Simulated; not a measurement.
# Al/AlN/Ag: predicting the conductance of a thicker barrier

**Method.** Plane waves with PAW datasets, PBE. Interfaces are relaxed in a short slab (with D3(BJ) where the barrier is layered), set between ideal electrode layers that go on as semi-infinite leads, and the zero-bias conductance G at 300 K comes from T(E) on a typed mesh. The error is the largest of the program's estimates from energy step, mesh, the leads' potential steps and neutrality; its separate bound for narrow resonances between the energies solved isn't counted and can be far larger. The lower electrode is Al (fcc 111), the upper Ag (fcc 111) and the barrier AlN (rock salt 111), on a net of side 2.857 Å; d is the distance between the electrodes' last planes.

What is known so far:

| planes in the barrier | d (Å) | G (S/m²) | error (%) | lead step (meV) |
| --- | --- | --- | --- | --- |
| 4 | 7.79 | 6.27e13 | 7 | 30 |
| 6 | 10.16 | 1.85e13 | 11 | 29 |
| 8 | 12.53 | 6.24e12 | 40 | 29 |
| 10 | 14.90 | 2.45e12 | 63 | 29 |

**Question.** A further run has 12 planes, d = 17.27 Å. Fit G ∝ exp(−βd) to the rows shown and predict its conductance.

**Worked fit.** Take y = ln G: 31.77, 30.55, 29.46 and 28.53. The means are d = 11.34 Å and y = 30.08; Σ(Δd Δy) = −12.81 and Σ(Δd)² = 28.08, so the slope is −0.456 Å⁻¹ (β = 0.456 Å⁻¹). At d = 17.27 Å, y = 30.08 − 0.456 × 5.93 = 27.37, or G = 7.73e11 S/m².

Check: The run gave 7.12e11 S/m², with an error estimate of 66 % and a lead step of 29 meV. The prediction is 1.09 times that, a miss under 10 %.

Caveats: The interfaces are ideal, one cell wide, strained to a common net and relaxed from one registry with their symmetry kept. PBE's gaps are too small, so true decay constants are likely larger where the Fermi level lies deep in a gap. No spin-orbit coupling, phonons, disorder or image charges enter. The rows shown are chosen by tests on error estimates (under 100 to 120 %), lead steps (under 150 meV, though the program warns over 25), intact interfaces and, for fits, a steady trend in the rows shown; the data set holds 414 series of this kind, and not all pass.

Wall times in the study that this comes from, which may hold more runs than are used here (PBE, cutoff 420 eV), all on 4 threads of Intel Xeon Platinum 8375C at 2.90GHz (Ice Lake), shared host:

| run | formula | atoms | k-mesh | wall time |
| --- | --- | --- | --- | --- |
| cell relaxation | Al | 3 | 18×18×4 | 4 s |
| cell relaxation | Ag | 3 | 18×18×4 | 6.6 s |
| relaxation of atoms | Al2AgN | 16 | 12×12×1 | 43 s |
| SCF and transmission | Al5Ag4N | 20 | 12×12×1 | 64 s |
| SCF and transmission | Al11Ag8N3 | 22 | 12×12×1 | 66 s |
| SCF and transmission | Al3Ag2N | 24 | 12×12×1 | 80 s |
| SCF and transmission | Al13Ag8N5 | 26 | 12×12×1 | 87 s |
| SCF and transmission | Al7Ag4N3 | 28 | 12×12×1 | 90 s |
